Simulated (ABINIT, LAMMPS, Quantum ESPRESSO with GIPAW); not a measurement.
# From local structure to NMR parameters in Si13B2O29

The model is an amorphous boron-doped silica of 44 atoms, Si13B2O29, relaxed by DFT.

```xyz
44
Lattice="9.1868 0.4341 -0.0386 0.4389 8.1911 -0.2384 -0.0304 -0.2310 8.3787" Properties=species:S:1:pos:R:3 pbc="T T T"
Si    6.3548    4.5262    4.1411
Si    5.4422    2.3694    2.0063
Si    2.7319    0.7864    2.6771
Si    0.7596    3.9029    8.2731
Si    4.1508    6.2263    2.8854
Si    7.8251    2.8638    6.4334
Si    1.0455    2.4140    4.6495
Si    6.9801    0.7307   -0.0605
Si    5.4229    6.5428    0.0881
Si    9.0671    5.8486    4.2047
Si    0.5609    6.7316    6.9620
Si    2.6682   -0.2563    7.9971
Si    3.0836    2.4073    6.9232
B     1.5444    5.3031    2.2759
B     5.0340    3.7574    8.0356
O     4.3273    3.4601    6.9008
O     4.9523    5.4084    4.0741
O     8.9684    2.1915    5.4436
O     8.5597    3.7103    7.6411
O     6.8436    3.8501    5.5603
O     0.7920    4.4383    1.4935
O     3.4823    7.6447    3.3620
O     6.3833    7.6887   -0.5226
O     8.8382    7.9558    8.0276
O     2.4627    2.3937    5.4387
O     0.6311    3.9815    4.4968
O     0.8446    6.1349    3.1385
O     5.2499    6.5863    1.7157
O     6.6033    1.3856    1.3896
O     3.9631    6.7707   -0.5916
O     6.1859    3.2733    3.1203
O     2.2881    0.3482    1.1608
O     1.4401    1.6209    3.2719
O     7.5496    5.5545    3.6891
O     4.1458    1.6199    2.6481
O     3.5898    0.9208    7.3473
O     6.9368    1.6752    7.1536
O    -0.1972    6.3894    5.5573
O     1.9453    2.8410    7.9934
O     1.0936    5.3258    7.5658
O     5.8951    4.8318    8.0420
O     4.8489    3.2540    0.7865
O     1.8408    7.7177    6.7589
O     2.9261    5.2983    2.2568
```

Atoms are numbered through the whole cell, in this order.

```csv
atom,surroundings,mean bond (Å),bridge angle (°)
O16,bridging B-O-Si,1.500,122
O17,bridging Si-O-Si,1.654,135
O18,bridging Si-O-Si,1.652,132
O19,bridging Si-O-Si,1.640,147
O20,bridging Si-O-Si,1.644,152
O21,bridging B-O-Si,1.508,132
O22,bridging Si-O-Si,1.645,128
O23,bridging Si-O-Si,1.620,150
O24,bridging Si-O-Si,1.630,137
O25,bridging Si-O-Si,1.616,142
O26,bridging Si-O-Si,1.633,167
O27,bridging B-O-Si,1.511,117
O28,bridging Si-O-Si,1.641,140
O29,bridging Si-O-Si,1.639,137
O30,bridging Si-O-Si,1.624,126
O31,bridging Si-O-Si,1.620,156
O32,bridging Si-O-Si,1.639,150
O33,bridging Si-O-Si,1.643,137
O34,bridging Si-O-Si,1.635,135
O35,bridging Si-O-Si,1.635,158
O36,bridging Si-O-Si,1.628,126
O37,bridging Si-O-Si,1.652,145
O38,bridging Si-O-Si,1.635,142
O39,bridging Si-O-Si,1.619,144
O40,bridging Si-O-Si,1.622,149
O41,bridging B-O-Si,1.498,121
O42,bridging B-O-Si,1.492,149
O43,bridging Si-O-Si,1.628,128
O44,bridging B-O-Si,1.521,137
```

Q: Estimate the NMR parameters of these atoms (PBE; GIPAW shieldings, PAW field gradients).

To turn shieldings into shifts, lines fitted to measured solids are used. 17O: δ = (262.7 − σ) / 1.179, zero at liquid water, fitted to 6 measured sites in Al2O3, Li2SO4·H2O, MgO and SiO2, with a scatter of 5.2 ppm (standard error over the points kept). Those crystals were relaxed in atoms and cell by pw.x. The σ that goes into the line is σ_iso plus the shape term of a spherical sample, 7.0 ppm here. No line is used for 11B: fewer than four measured compounds were at hand.

σ_iso holds no macroscopic shape term. C_Q is for 17O.

```csv
atom,σ_iso (ppm),δ_iso (ppm),C_Q (MHz),η_Q
O16,164.7,77.1,-4.48,0.27
O17,208.4,40.1,-5.97,0.30
O18,192.5,53.6,-5.44,0.22
O19,203.8,43.9,-5.83,0.16
O20,200.0,47.2,-6.38,0.08
O21,179.0,65.0,-5.65,0.62
O22,197.9,49.0,-5.32,0.49
O23,205.7,42.4,-5.60,0.17
O24,197.2,49.6,-5.20,0.48
O25,202.7,44.9,-4.86,0.29
O26,191.8,54.2,-5.73,0.14
O27,165.1,76.8,-4.97,0.84
O28,193.7,52.6,-5.30,0.21
O29,205.0,43.0,-5.41,0.31
O30,189.4,56.2,-4.24,0.65
O31,212.3,36.8,-5.66,0.03
O32,199.8,47.4,-5.63,0.15
O33,213.2,36.0,-5.79,0.07
O34,201.3,46.1,-5.25,0.27
O35,211.4,37.5,-6.02,0.14
O36,199.7,47.5,-4.50,0.55
O37,202.6,45.0,-5.90,0.12
O38,215.6,34.0,-5.52,0.20
O39,199.0,48.0,-4.92,0.25
O40,198.6,48.4,-5.18,0.23
O41,174.2,69.1,5.38,0.90
O42,165.5,76.5,-5.56,0.54
O43,202.0,45.5,-4.66,0.58
O44,163.1,78.5,-5.59,0.35
```

The shares of structural units belong to this one small cell, cooled at 20 K/ps, and are not those of a real glass. In tests on quartz and corundum these datasets gave field gradients at O and Al 7 to 9 % below those of a second PAW code. The response used a single k-point, (¼, ¼, ¼). In tests on three oxide cells of about 25 atoms that left errors of 1 to 3.5 ppm on Si and Al, under 1 ppm on B, Li and H and 5 to 12 ppm on O (r.m.s., against a shifted 2×2×2 mesh); other nuclei were not tested. Spans missed by up to 10 ppm on Si and Al and by tens of ppm on O, so none are given for anions. The reference line of 17O has a scatter of 5.2 ppm. gipaw.x counted a few levels as not converged, no more than the empty bands of the run.

Source: calculation with ABINIT and Quantum ESPRESSO with GIPAW.

Wall times in the study that this comes from, which may hold more runs than are used here (PBE, Si13B2O29, 44 atoms), on shared hosts:

| program | run | k-mesh | cutoff | hardware | wall time |
| --- | --- | --- | --- | --- | --- |
| Quantum ESPRESSO's pw.x | SCF | 1×1×1 | 50 Ry | 8 MPI ranks of Arm Neoverse N1 | 3.4 min |
| Quantum ESPRESSO's gipaw.x | NMR shieldings | 1×1×1 | 50 Ry | 8 MPI ranks of Arm Neoverse N1 | 25 min |

Each time is that of one step. Some steps read the files of earlier runs, which need not all be listed here.

[Logs are printed without paths, hosts, clocks, repeated set-up lines and the standing remarks that a program may print on its own settings, such as how far it seeks lower states.]

[Hosts, paths, dates, database ids (printed as entryN), source tags and the programs' standing remarks are cut or masked in the printed files.]

[Where a shifted k mesh is named, it is that of the shielding runs; field gradients and relaxations by the unnamed code can have run on the unshifted mesh.]

[This study's Quantum ESPRESSO runs used a patched development version (8.0dev).]
